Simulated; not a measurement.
Rows from a G0W0 calculation on WSe2 (2H monolayer) (G0W0 on PBE, plane waves, PAW; 9×9×1 mesh, 224 empty bands, screening to 50 eV), in eV. Spin-orbit coupling is left out.

```
row                      k  band   start       Σx  Σc at the solution      Vxc
  A  (0.333, 0.333, 0.000)    c1  -3.381  -15.666              -3.296  -19.720
  B  (0.333, 0.333, 0.000)    c2  -2.280  -12.554              -3.788  -17.047
  C  (0.333, 0.333, 0.000)    v1  -5.056  -18.383               0.568  -17.807
  D  (0.111, 0.222, 0.000)    c1  -3.330  -13.131              -3.242  -17.020
  E  (0.111, 0.222, 0.000)    c2  -2.594  -14.697              -3.792  -19.240
  F  (0.111, 0.222, 0.000)    v1  -5.903  -19.229               1.362  -17.826
```

Work out each quasiparticle level and how far it moved.

The quasiparticle equation reads E = start + Σx + Σc(E) − Vxc.

```
row  E (eV)  shift (eV)
  A  -2.623      +0.758
  B  -1.575      +0.705
  C  -5.064      −0.008
  D  -2.683      +0.646
  E  -1.844      +0.751
  F  -5.944      −0.041
```

The gap over the computed points goes from 1.67 eV to 2.38 eV.

Limits: not at the basis limit; coarse mesh for a sheet; no spin-orbit coupling.

Measured cost: 52 s on 1 × NVIDIA H100 80GB HBM3 (shared by up to 6 runs) with 3 threads of AMD EPYC 7R13 (Zen 3), shared host (G0W0, PBE, WSe2, 3 atoms, k-mesh 9×9×1, cutoff 420 eV, 224 empty bands, screening cutoff 50 eV, contour deformation).

[Paths, hosts, dates, memory and timing lines, banners, echoed tables and standing remarks are left out of the program output.]

[Logs are printed without paths, hosts, clocks, repeated set-up lines and the standing remarks that a program may print on its own settings, such as how far it seeks lower states.]

[Runs of the session that timed out or met a known fault of the program may be left out.]

[Cells called generated may have been cut or substituted from an entry of the Crystallography Open Database or the Materials Project.]

[Hosts, paths, dates, database ids (printed as entryN), source tags and the programs' standing remarks are cut or masked in the printed files.]
